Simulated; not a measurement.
# Bi monolayer under uniaxial strain along the armchair direction, normal to a, with the width clamped, part 3 of 3

Wanted: the shifts of the zone-centre modes of Bi monolayer with strain.

DFT PBE, scalar-relativistic, plane waves, PAW; PAW set soft_1.

So far, highest optical mode at the zone centre (no LO-TO term) (cm⁻¹): step 4 (modes at rest) 140; step 6 (strain 5 %) 135.

### Step 7. A member of the series: uniaxial strain of -3 % along the armchair direction, normal to a, with the width clamped (continued)

The steps of the relaxation:

```
step  energy less that of the first step (eV)  largest force component (eV/Å)
   1                                   0.0000                          0.0694
   2                                   0.0004                          0.1120
   3                                  -0.0005                          0.0026
   4                                  -0.0005                          0.0001
```

Relaxation step 2 was tried and not accepted.

The run keeps the 4 symmetry operations that it works with, so distortions that break them were not tested.

The relaxed structure:

```cif
data_structure
_symmetry_space_group_name_H-M 'P 1'
_symmetry_Int_Tables_number 1
_cell_length_a 4.3411
_cell_length_b 4.2438
_cell_length_c 27.2600
_cell_angle_alpha 90.000
_cell_angle_beta 90.000
_cell_angle_gamma 120.761
_cell_volume 431.54
loop_
_atom_site_label
_atom_site_type_symbol
_atom_site_fract_x
_atom_site_fract_y
_atom_site_fract_z
_atom_site_occupancy
Bi1 Bi 0.33167 0.66335 0.39897 1
Bi2 Bi 0.66833 0.33665 0.33470 1
```

This step gave:

```
gap on the k-mesh : 0.4550 eV
area per atom     : 7.915 Å²
```

The largest force component left is 0.13 meV/Å.

### Step 8. Zone-centre modes of the member: uniaxial strain of -3 % along the armchair direction, normal to a, with the width clamped

The zone-centre modes follow for uniaxial strain of -3 % along the armchair direction, normal to a, with the width clamped.

File input.yaml:

```yaml
crystal:
  lattice:
    - [4.3410600945, 0.0, 0.0]
    - [-2.1705300472, 3.6466842716, 0.0]
    - [0.0, 0.0, 27.26]
  atoms:
    - { symbol: Bi, position: [0.3316743417, 0.6633486834, 0.3989749269] }
    - { symbol: Bi, position: [0.6683256583, 0.3366513166, 0.3347007884] }
  periodic: [true, true, false]
kpoints:
  mp_grid: { grid: [9, 9, 1] }
hamiltonian:
  xc: pbe
  pseudopotentials: { kind: paw, paw: { folder: soft_1 } }
scf:
  occupations: { method: fixed }
output:
  eigenvalues: true
phonons:
  method: dfpt
```

Launch:

```sh
> dft run input.yaml --threads 4 --pin off --max-ram 16384MiB --backend cpu --events-out ev --progress --plain --runs-dir out
```

Numbers of over 12 decimals in the logs are rounded to 6 here.

Output:

```text
[...]
Crystal: 2 atoms, lattice volume = 431.539 Å³
Basis set: ecut = 420 eV, 8429 PW (Γ), exchange–correlation on 60×60×384 points (8 copies of the dense FFT grid, shifted against one another)
Bands: 19, of which v1, the nominal top of the filled ones, is band 15 counted from 1 (14 counted from 0)
Symmetry: 4 space group operations
[...]
k-point 24: bands = [... 11 lower, -13.3518, -6.7293, -6.6220, -5.3179, -2.1178, -2.0738, -0.7668, 1.0001]
  ° read free of the cell's end (the report's vacuum.weakly_bound_levels)
[...]
ASR residual: 1.458e-4 → 0.000e0 eV/Å²; symmetrization residual: 1.707e-5 eV/Å²
[...]
ASR residual per site (eV/Å²): 1.41e-4 1.46e-4
  Γ frequencies (cm⁻¹): 0.00 0.00 0.00 112.60 113.52 142.13
[...]
[key lines of the parts left out:]
SCF converged after 9 iterations
Free energy (F): -24798.237128 eV
Fermi energy:    -3.884874 eV
```

Wall time 29 s (4 threads of Arm Neoverse V2, shared host); peak memory 1.2 GiB; 1.8 min of CPU time.

This step gave:

* sum-rule residual before enforcement: 1.46e-4 eV/Å²
* highest optical mode at the zone centre (no LO-TO term): 142.1 cm⁻¹
* lowest optical zone-centre mode: 112.6 cm⁻¹

Patterns of degenerate modes are one choice out of their space. Modes at Γ:

```
mode  frequency (cm⁻¹)  symmetry
   1               0.0  acoustic
   2               0.0  acoustic
   3               0.0  acoustic
   4             112.6        Bg
   5             113.5        Ag
   6             142.1        Ag
```

The lowest optical mode is real, 113 cm⁻¹, and the highest lies at 142.1 cm⁻¹.

### Step 9. The series together

The members are set side by side, also those not shown above.

Energies are extrapolated to zero smearing, and E0 is that at rest; the cell is clamped and the atoms are relaxed. State of the crystal along the series:

```
strain (%)  E - E0 (meV/atom)  gap on mesh (eV)
        -3              5.912             0.455
        -2              2.587            0.4973
        -1              0.638             0.536
         0                  0            0.5713
         1             0.6165            0.5326
         2              2.429            0.4931
         3              5.385             0.452
         4              9.427            0.4101
         5              14.51            0.3672
```

Optical modes are counted from below at rest and tracked from member to member by their patterns, and modes that stay within 0.3 cm⁻¹ of each other stand once; labels, where given, are those at rest, then, where named, those of the strained cell; the cell is clamped and the atoms are relaxed. Optical modes along the series:

```
strain (%)  optical mode 1 Eg to Ag single part (cm⁻¹)  optical mode 2 Eg to Bg single part (cm⁻¹)  optical mode 3 A1g to Ag (cm⁻¹)
        -3                                       113.5                                       112.6                            142.1
        -2                                         113                                       112.3                            141.3
        -1                                       112.4                                         112                            140.5
         0                                       111.8                                       111.8                            139.7
         1                                         111                                       111.4                            138.8
         2                                       110.1                                       111.1                              138
         3                                       109.2                                       110.7                            137.1
         4                                       108.2                                       110.4                            136.3
         5                                       107.1                                         110                            135.5
```

Value and slope at zero strain of a cubic (a lower polynomial where under five rows exist) through the rows within 2 % of rest. Slopes at rest:

```
                               mode  frequency (cm⁻¹)  shift per percent of strain (cm⁻¹)
optical mode 1 Eg to Ag single part             111.8                               -0.71
optical mode 2 Eg to Bg single part             111.7                               -0.32
           optical mode 3 A1g to Ag             139.6                               -0.83
```

### Step 10. What came out

- members: 9
- highest optical mode at the zone centre (no LO-TO term), at rest: 139.7 cm⁻¹
- optical mode 1 Eg to Ag single part, shift per percent: -0.71 cm⁻¹
- optical mode 2 Eg to Bg single part, shift per percent: -0.32 cm⁻¹
- optical mode 3 A1g to Ag, shift per percent: -0.83 cm⁻¹

The strain lowers the symmetry: the level at 111.8 cm⁻¹ splits, into 107.1 and 110.0 cm⁻¹ at +5 %. The fastest shift in the table of slopes is -0.8 cm⁻¹ for each percent (optical mode 3 A1g to Ag). The width is clamped, so the contraction across the strain that a free sheet shows is left out. These are harmonic frequencies at zero temperature: anharmonic shifts, linewidths and thermal expansion are left out. Spin-orbit coupling is left out, which can matter for the heavy elements here. The starting cell was built on a prototype and not taken from a measurement. Only the zone centre was solved, so an instability at another wavevector cannot show here. In a sheet the LO-TO splitting vanishes at the zone centre, so no such term is missing here.

[Logs are printed without paths, hosts, clocks, repeated set-up lines and the standing remarks that a program may print on its own settings, such as how far it seeks lower states.]

[Hosts, paths, dates, database ids (printed as entryN), source tags and the programs' standing remarks are cut or masked in the printed files.]
